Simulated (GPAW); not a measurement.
# Local fields in the sheet polarisability of TiSe2 (2H monolayer)

Aim: the sheet polarisability of TiSe2 (2H monolayer), with and without local fields.

Calculated with GPAW 26.7.0; LDA and many-body steps on it, plane waves.

**1. Set-up**

The cell holds 3 atoms: 1 Ti and 2 Se. Its edges and angles: a = 3.392 Å, b = 3.392 Å, c = 14.600 Å, α = 90.0°, β = 90.0°, γ = 120.0°. Vacuum lies along c.

Structure file:

```
Ti Se
1.0
     3.39243    0.00000    0.00000
    -1.69621    2.93793    0.00000
     0.00000    0.00000   14.60000
Ti Se
1 2
Direct
  0.33333 0.66667 0.50000
  0.66667 0.33333 0.60981
  0.66667 0.33333 0.39019
```

The structure was relaxed with LDA. The runs that relaxed it are not among those shown.

**2. Empty states on the mesh, 18×18×1 mesh, 76 bands**

This step: GPAW 26.7.0; DFT, LDA, plane waves, PAW.

The sums over transitions need many empty states on a uniform mesh; this step solves for them.

Contents of run.py:

```python
import json
import numpy as np
from gpaw.mpi import world
from gpaw import GPAW

calc = GPAW('gs.gpw').fixed_density(kpts={'size': (18, 18, 1), 'gamma': True},
    nbands=88,
    convergence={'bands': 76},
    txt='nscf.txt')
calc.write('full.gpw', mode='all')
res = {}
kpts = calc.get_ibz_k_points()
res['kpts'] = kpts
res['eigenvalues'] = [calc.get_eigenvalues(kpt=k) for k in range(len(kpts))]
res['n_electrons'] = calc.get_number_of_electrons()

if world.rank == 0:
    with open('result.json', 'w') as f:
        json.dump(res, f, default=lambda x: x.tolist())
```

The run is started by

```console
$ mpirun -n 8 gpaw python run.py
```

Numbers of over 12 decimals in the logs are rounded to 6 here.

Output:

```text
Diagonalizing LCAO Hamiltonian
Converting LCAO to pw mode
convergence criteria:
- Maximum integral of absolute [eigenst]ate change: 4e-08 eV^2 / valence electron
maximum number of iterations: 100

SCF iterations
|iter     |     time |      energy | eigst |  dens |
|iter:   1|  |             | +3.79 |       |
|iter:   2|  |             | +2.51 |       |
|iter:   3|  |             | +1.44 |       |
[...]
|iter:  12|  |             | -6.97 |       |
|iter:  13|  |             | -7.39 |       |
|iter:  14|  |             | -7.88c|       |
SCF steps: 14
  __  _  _
 | _ |_)|_||  |
 |__||  | ||/\| - 26.7.0

Input parameters:
  mode=PW(ecut=450.000000),
  convergence={'bands': 76},
  gpts=array([18, 18, 72]),
  kpts=MonkhorstPack(size=(18, 18, 1), gamma=True),
  maxiter=100,
  nbands=88,
  occupations=Occupations(name='fermi-dirac', width=0.001, fixmagmom=False),
  parallel={},
  xc=XC(name='LDA')
# Writing to full.gpw (mode='all')
  [... matrices ...]

timing:  # [seconds]
  Total: 0.088  # ━━━━━━━━━━━━━━━━━━━━━━━━━━━━━━━━━━━━━━━━━━━━━━━━━━━━━━━━━━━
```

It took 38 s on 8 MPI ranks of Arm Neoverse V1, shared host; peak memory 1.7 GiB.

This step gave:

```
gap                                                           : 0.3635 eV
k of the valence top                                          : 0, 0, 0
k of the conduction bottom                                    : 0.3889, 0, 0
least direct gap                                              : 0.6787 eV
k points computed                                             : 37
lowest point of the top converged band, above the valence top : 31.35 eV
```

On this mesh the gap is 0.364 eV.

**3. RPA response**

The response function is computed on a frequency grid, with local fields up to the given cutoff.

This step: linear response, RPA, on LDA, plane waves, PAW.

Contents of run.py:

```python
import json
import numpy as np
from gpaw.mpi import world
from gpaw.response.df import DielectricFunction

df = DielectricFunction('full.gpw',
    ecut=50,
    nbands=76,
    eta=0.2,
    frequencies={'type': 'nonlinear', 'domega0': 0.05, 'omega2': 10.0},
    intraband=False,
    truncation='2D',
    txt='df.txt')
res = {'optical': {}, 'eels': []}
for d in 'x':
    y0, y = df.get_polarizability(direction=d, xc='RPA', filename=None)
    res['optical'][d] = [y0.real, y0.imag, y.real, y.imag]
res['w'] = df.get_frequencies()
for q_c in [[0.0555555556, 0, 0], [0.2222222222, 0, 0], [0.5, 0, 0], [0.7777777778, 0, 0], [1.2222222222, 0, 0]]:
    res['eels'].append(df.get_eels_spectrum(q_c=q_c, xc='RPA', filename=None))

if world.rank == 0:
    with open('result.json', 'w') as f:
        json.dump(res, f, default=lambda x: x.tolist())
```

The run is started by

```console
$ mpirun -n 8 gpaw python run.py
```

Output:

```text
Using integrator: PointIntegrator
NonLinearFrequencyDescriptor(from 0.000 to 90.317 eV, 382 points)
Nonperiodic BCs:  [False False  True]
Using integrator: PointIntegrator
NonLinearFrequencyDescriptor(from 0.000 to 90.317 eV, 382 points)
Nonperiodic BCs:  [False False  True]

Calculating chi0 body with:
    Ground state adapter containing:
    Number of spins: 1
    Number of kpoints: 324
    Number of irreducible kpoints: 37
    Number of completely occupied states: 12
    Number of partially occupied states: 12
    Occupied states memory: 4.271484375 M / cpu

    Linear response parametrization:
    q_c: [0.0, 0.0, 0.0]
    Number of frequency points: 382
    Planewave cutoff: 50.0
    Number of bands: 76
    Number of planewaves: 95
    Broadening (eta): 0.2
    comm.size: 8
    kncomm.size: 8
    blockcomm.size: 1

    Memory estimate of potentially large arrays:
        chi0_wGG: 52.605438 M / cpu
Integrating chi0 body.

Symmetries of q_c:
    Direct symmetries (Uq -> q): 12
    Indirect symmetries (TUq -> q): 12
In total 24 allowed symmetries.

  [... matrices ...]
37 groups of equivalent kpoints. 88.580247% reduction.

Integral kind: spectral function

Calculating chi0 optical extensions with:
    Ground state adapter containing:
    Number of spins: 1
    Number of kpoints: 324
    Number of irreducible kpoints: 37
    Number of completely occupied states: 12
    Number of partially occupied states: 12
    Occupied states memory: 4.271484375 M / cpu

    Linear response parametrization:
    Number of frequency points: 382
    Planewave cutoff: 50.0
    Number of bands: 76
    Number of planewaves: 95
    Broadening (eta): 0.2
Integrating chi0 head and wings.

Symmetries of q_c:
    Direct symmetries (Uq -> q): 12
    Indirect symmetries (TUq -> q): 12
In total 24 allowed symmetries.

  [... matrices ...]
37 groups of equivalent kpoints. 88.580247% reduction.

Integral kind: spectral function wings

Calculating chi0 body with:
    Ground state adapter containing:
    Number of spins: 1
    Number of kpoints: 324
    Number of irreducible kpoints: 37
    Number of completely occupied states: 12
    Number of partially occupied states: 12
    Occupied states memory: 4.271484375 M / cpu

    Linear response parametrization:
    q_c: [0.0555555556, 0.0, 0.0]
    Number of frequency points: 382
    Planewave cutoff: 50.0
    Number of bands: 76
    Number of planewaves: 97
    Broadening (eta): 0.2
    comm.size: 8
    kncomm.size: 8
    blockcomm.size: 1

    Memory estimate of potentially large arrays:
        chi0_wGG: 54.843719 M / cpu
Integrating chi0 body.

Symmetries of q_c:
    Direct symmetries (Uq -> q): 4
    Indirect symmetries (TUq -> q): 0
In total 4 allowed symmetries.

  [... matrices ...]
171 groups of equivalent kpoints. 47.222222% reduction.

Integral kind: spectral function

[... 4 further calls ...]
```

Run time: 50 s. Hardware: 8 MPI ranks; peak memory 3.7 GiB; 6.7 min of CPU time.

Numbers from this step:

```
static polarisability of the sheet (Å) : 10.84
the same without local fields          : 11.60
```

The static value is 10.84.

The Im polarisability of the sheet has structure finer than the step of the table below, so its rows give means over 2 eV, whole bins alone (the curve runs from 0 to 39.8 eV). Peaks (eV: height): xx, no local fields 0.8: 8.83, 3.4: 9.74, 9.0: 2.97; xx, local fields 0.8: 8.31, 3.4: 8.72, 9.2: 2.43.

RPA, broadening 0.2 eV. The Im polarisability of the sheet by photon energy; means over each step:

```tsv
photon energy (eV)	xx, no local fields (Å)	xx, local fields (Å)
2	3.47	3.33
4	6.73	6.17
6	2.20	2.18
8	1.82	1.57
10	2.30	1.90
12	1.32	1.07
14	0.768	0.709
16	0.468	0.501
18	0.226	0.366
20	0.143	0.241
22	0.0962	0.158
24	0.0715	0.119
26	0.0560	0.0965
28	0.0455	0.0846
30	0.0377	0.0746
32	0.0581	0.0768
34	0.231	0.0919
36	0.415	0.0587
38	0.0425	0.0745
```

**4. RPA response, local-field cutoff (18×18×1 mesh, 76 bands, screening to 5 eV, broadening 0.2 eV)**

run.py: that of step 3 with these lines changed.

```diff
@@ -6,3 +6,3 @@
 df = DielectricFunction('full.gpw',
-    ecut=50,
+    ecut=5,
     nbands=76,
@@ -18,3 +18,3 @@
 res['w'] = df.get_frequencies()
-for q_c in [[0.0555555556, 0, 0], [0.2222222222, 0, 0], [0.5, 0, 0], [0.7777777778, 0, 0], [1.2222222222, 0, 0]]:
+for q_c in [[0.5, 0, 0]]:
     res['eels'].append(df.get_eels_spectrum(q_c=q_c, xc='RPA', filename=None))
```

The run is started by

```console
$ mpirun -n 8 gpaw python run.py
```

Output:

```text
Using integrator: PointIntegrator
NonLinearFrequencyDescriptor(from 0.000 to 90.317 eV, 382 points)
Nonperiodic BCs:  [False False  True]
Using integrator: PointIntegrator
NonLinearFrequencyDescriptor(from 0.000 to 90.317 eV, 382 points)
Nonperiodic BCs:  [False False  True]

Calculating chi0 body with:
    Ground state adapter containing:
    Number of spins: 1
    Number of kpoints: 324
    Number of irreducible kpoints: 37
    Number of completely occupied states: 12
    Number of partially occupied states: 12
    Occupied states memory: 4.271484375 M / cpu

    Linear response parametrization:
    q_c: [0.0, 0.0, 0.0]
    Number of frequency points: 382
    Planewave cutoff: 5.0
    Number of bands: 76
    Number of planewaves: 5
    Broadening (eta): 0.2
    comm.size: 8
    kncomm.size: 8
    blockcomm.size: 1

    Memory estimate of potentially large arrays:
        chi0_wGG: 0.145721 M / cpu
Integrating chi0 body.

Symmetries of q_c:
    Direct symmetries (Uq -> q): 12
    Indirect symmetries (TUq -> q): 12
In total 24 allowed symmetries.

  [... matrices ...]
37 groups of equivalent kpoints. 88.580247% reduction.

Integral kind: spectral function

Calculating chi0 optical extensions with:
    Ground state adapter containing:
    Number of spins: 1
    Number of kpoints: 324
    Number of irreducible kpoints: 37
    Number of completely occupied states: 12
    Number of partially occupied states: 12
    Occupied states memory: 4.271484375 M / cpu

    Linear response parametrization:
    Number of frequency points: 382
    Planewave cutoff: 5.0
    Number of bands: 76
    Number of planewaves: 5
    Broadening (eta): 0.2
Integrating chi0 head and wings.

Symmetries of q_c:
    Direct symmetries (Uq -> q): 12
    Indirect symmetries (TUq -> q): 12
In total 24 allowed symmetries.

  [... matrices ...]
37 groups of equivalent kpoints. 88.580247% reduction.

Integral kind: spectral function wings

Calculating chi0 body with:
    Ground state adapter containing:
    Number of spins: 1
    Number of kpoints: 324
    Number of irreducible kpoints: 37
    Number of completely occupied states: 12
    Number of partially occupied states: 12
    Occupied states memory: 4.271484375 M / cpu

    Linear response parametrization:
    q_c: [0.5, 0.0, 0.0]
    Number of frequency points: 382
    Planewave cutoff: 5.0
    Number of bands: 76
    Number of planewaves: 2
    Broadening (eta): 0.2
    comm.size: 8
    kncomm.size: 8
    blockcomm.size: 1

    Memory estimate of potentially large arrays:
        chi0_wGG: 0.023315 M / cpu
Integrating chi0 body.

Symmetries of q_c:
    Direct symmetries (Uq -> q): 4
    Indirect symmetries (TUq -> q): 4
In total 8 allowed symmetries.

  [... matrices ...]
91 groups of equivalent kpoints. 71.913580% reduction.

Integral kind: spectral function
```

Wall time 12 s (8 MPI ranks); peak memory 2.2 GiB; 91 s of CPU time.

Numbers from this step:

```yaml
static_polarisability_of_the_sheet_a: 11.60
the_same_without_local_fields: 11.60
```

The static value is 11.60.

**5. RPA response, fewer bands (18×18×1 mesh, 17 bands, screening to 50 eV, broadening 0.2 eV)**

run.py: that of step 4 with these lines changed.

```diff
@@ -6,4 +6,4 @@
 df = DielectricFunction('full.gpw',
-    ecut=5,
-    nbands=76,
+    ecut=50,
+    nbands=17,
     eta=0.2,
@@ -18,3 +18,3 @@
 res['w'] = df.get_frequencies()
-for q_c in [[0.5, 0, 0]]:
+for q_c in []:
     res['eels'].append(df.get_eels_spectrum(q_c=q_c, xc='RPA', filename=None))
```

The run is started by

```console
$ mpirun -n 8 gpaw python run.py
```

Output:

```text
Using integrator: PointIntegrator
NonLinearFrequencyDescriptor(from 0.000 to 61.042 eV, 347 points)
Nonperiodic BCs:  [False False  True]
Using integrator: PointIntegrator
NonLinearFrequencyDescriptor(from 0.000 to 61.042 eV, 347 points)
Nonperiodic BCs:  [False False  True]

Calculating chi0 body with:
    Ground state adapter containing:
    Number of spins: 1
    Number of kpoints: 324
    Number of irreducible kpoints: 37
    Number of completely occupied states: 12
    Number of partially occupied states: 12
    Occupied states memory: 4.271484375 M / cpu

    Linear response parametrization:
    q_c: [0.0, 0.0, 0.0]
    Number of frequency points: 347
    Planewave cutoff: 50.0
    Number of bands: 17
    Number of planewaves: 95
    Broadening (eta): 0.2
    comm.size: 8
    kncomm.size: 8
    blockcomm.size: 1

    Memory estimate of potentially large arrays:
        chi0_wGG: 47.785568 M / cpu
Integrating chi0 body.

Symmetries of q_c:
    Direct symmetries (Uq -> q): 12
    Indirect symmetries (TUq -> q): 12
In total 24 allowed symmetries.

  [... matrices ...]
37 groups of equivalent kpoints. 88.580247% reduction.

Integral kind: spectral function

Calculating chi0 optical extensions with:
    Ground state adapter containing:
    Number of spins: 1
    Number of kpoints: 324
    Number of irreducible kpoints: 37
    Number of completely occupied states: 12
    Number of partially occupied states: 12
    Occupied states memory: 4.271484375 M / cpu

    Linear response parametrization:
    Number of frequency points: 347
    Planewave cutoff: 50.0
    Number of bands: 17
    Number of planewaves: 95
    Broadening (eta): 0.2
Integrating chi0 head and wings.

Symmetries of q_c:
    Direct symmetries (Uq -> q): 12
    Indirect symmetries (TUq -> q): 12
In total 24 allowed symmetries.

  [... matrices ...]
37 groups of equivalent kpoints. 88.580247% reduction.

Integral kind: spectral function wings
```

Wall time 4.9 s (8 MPI ranks); peak memory 2.6 GiB; 38 s of CPU time.

Numbers from this step:

* static polarisability of the sheet (Å): 10.24
* the same without local fields: 10.74

**6. RPA response, scissors (18×18×1 mesh, 76 bands, screening to 50 eV, broadening 0.2 eV)**

run.py: that of step 5 with these lines changed.

```diff
@@ -7,3 +7,3 @@
     ecut=50,
-    nbands=17,
+    nbands=76,
     eta=0.2,
@@ -12,2 +12,3 @@
     truncation='2D',
+    eshift=1.5,
     txt='df.txt')
```

The run is started by

```console
$ mpirun -n 8 gpaw python run.py
```

Output:

```text
Using integrator: PointIntegrator
NonLinearFrequencyDescriptor(from 0.000 to 90.317 eV, 382 points)
Nonperiodic BCs:  [False False  True]
Using integrator: PointIntegrator
NonLinearFrequencyDescriptor(from 0.000 to 90.317 eV, 382 points)
Nonperiodic BCs:  [False False  True]

Calculating chi0 body with:
    Ground state adapter containing:
    Number of spins: 1
    Number of kpoints: 324
    Number of irreducible kpoints: 37
    Number of completely occupied states: 12
    Number of partially occupied states: 12
    Occupied states memory: 4.271484375 M / cpu

[...]
Number of spins: 1
    Number of kpoints: 324
    Number of irreducible kpoints: 37
    Number of completely occupied states: 12
    Number of partially occupied states: 12
    Occupied states memory: 4.271484375 M / cpu

    Linear response parametrization:
    Number of frequency points: 382
    Planewave cutoff: 50.0
    Number of bands: 76
    Number of planewaves: 95
    Broadening (eta): 0.2
Integrating chi0 head and wings.

Symmetries of q_c:
    Direct symmetries (Uq -> q): 12
    Indirect symmetries (TUq -> q): 12
In total 24 allowed symmetries.

  [... matrices ...]
37 groups of equivalent kpoints. 88.580247% reduction.

Integral kind: spectral function wings
```

Wall time 8.5 s (8 MPI ranks); peak memory 3.1 GiB.

This step gave:

| Property | Result |
| --- | --- |
| static polarisability of the sheet (Å) | 5.696 |
| the same without local fields | 6.050 |

The static value is 5.70.

**7. RPA response, no empty band (18×18×1 mesh, 12 bands, screening to 30 eV, broadening 0.2 eV)**

run.py: that of step 6 with these lines changed.

```diff
@@ -6,4 +6,4 @@
 df = DielectricFunction('full.gpw',
-    ecut=50,
-    nbands=76,
+    ecut=30,
+    nbands=12,
     eta=0.2,
@@ -12,3 +12,2 @@
     truncation='2D',
-    eshift=1.5,
     txt='df.txt')
```

The run is started by

```console
$ mpirun -n 8 gpaw python run.py
```

Output:

```text
Using integrator: PointIntegrator
NonLinearFrequencyDescriptor(from 0.000 to 56.337 eV, 339 points)
Nonperiodic BCs:  [False False  True]
Using integrator: PointIntegrator
NonLinearFrequencyDescriptor(from 0.000 to 56.337 eV, 339 points)
Nonperiodic BCs:  [False False  True]

Calculating chi0 body with:
    Ground state adapter containing:
    Number of spins: 1
    Number of kpoints: 324
    Number of irreducible kpoints: 37
    Number of completely occupied states: 12
    Number of partially occupied states: 12
    Occupied states memory: 4.271484375 M / cpu

[...]
Number of spins: 1
    Number of kpoints: 324
    Number of irreducible kpoints: 37
    Number of completely occupied states: 12
    Number of partially occupied states: 12
    Occupied states memory: 4.271484375 M / cpu

    Linear response parametrization:
    Number of frequency points: 339
    Planewave cutoff: 30.0
    Number of bands: 12
    Number of planewaves: 67
    Broadening (eta): 0.2
Integrating chi0 head and wings.

Symmetries of q_c:
    Direct symmetries (Uq -> q): 12
    Indirect symmetries (TUq -> q): 12
In total 24 allowed symmetries.

  [... matrices ...]
37 groups of equivalent kpoints. 88.580247% reduction.

Integral kind: spectral function wings
```

The job ended after 4.2 s (8 MPI ranks; peak memory 1.3 GiB).

This step gave:

```
static polarisability of the sheet (Å) : 0
the same without local fields          : 0
```

The run ended normally, though the input holds a fault or crude settings.

The fault put into this input: no empty band.

**8. The runs together**

Times are wall times on 8 MPI ranks of Arm Neoverse V1, shared host, good to a factor of about two.

The polarisability of a sheet is α = (ε − 1) L / 4π, with L the height of the cell, and does not depend on L.

```tsv
run	static polarisability (Å)	without local fields	time
RPA response	10.84	11.60	50 s
RPA response, local-field cutoff (18×18×1 mesh, 76 bands, screening to 5 eV, broadening 0.2 eV)	11.60	11.60	12 s
RPA response, fewer bands (18×18×1 mesh, 17 bands, screening to 50 eV, broadening 0.2 eV)	10.24	10.74	4.9 s
RPA response, scissors (18×18×1 mesh, 76 bands, screening to 50 eV, broadening 0.2 eV)	5.70	6.05	8.5 s
```

**9. Results**

| Quantity | Value |
| --- | --- |
| RPA response | static polarisability (Å) 10.84 |
| RPA response, local-field cutoff (18×18×1 mesh, 76 bands, screening to 5 eV, broadening 0.2 eV) | static polarisability (Å) 11.60 |
| RPA response, fewer bands (18×18×1 mesh, 17 bands, screening to 50 eV, broadening 0.2 eV) | static polarisability (Å) 10.24 |
| RPA response, scissors (18×18×1 mesh, 76 bands, screening to 50 eV, broadening 0.2 eV) | static polarisability (Å) 5.70 |

In the optical limit the electronic static polarisability (Å) is 10.84, against 11.60 without local fields. RPA response, local-field cutoff (18×18×1 mesh, 76 bands, screening to 5 eV, broadening 0.2 eV): static polarisability (Å) = 11.60. RPA response, fewer bands (18×18×1 mesh, 17 bands, screening to 50 eV, broadening 0.2 eV): static polarisability (Å) = 10.24. RPA response, scissors (18×18×1 mesh, 76 bands, screening to 50 eV, broadening 0.2 eV): static polarisability (Å) = 5.70. ε(0) converges slowly with a Γ-centred mesh, and this one is not shown settled. Unless a shift is named, the levels are those of the density functional, and only a kernel with a long-range part can bind an exciton.

[Paths, hosts, dates, memory and timing lines, banners, echoed tables and standing remarks are left out of the program output.]

[Logs are printed without paths, hosts, clocks, repeated set-up lines and the standing remarks that a program may print on its own settings, such as how far it seeks lower states.]

[Runs of the session that timed out or met a known fault of the program may be left out.]

[Hosts, paths, dates, database ids (printed as entryN), source tags and the programs' standing remarks are cut or masked in the printed files.]
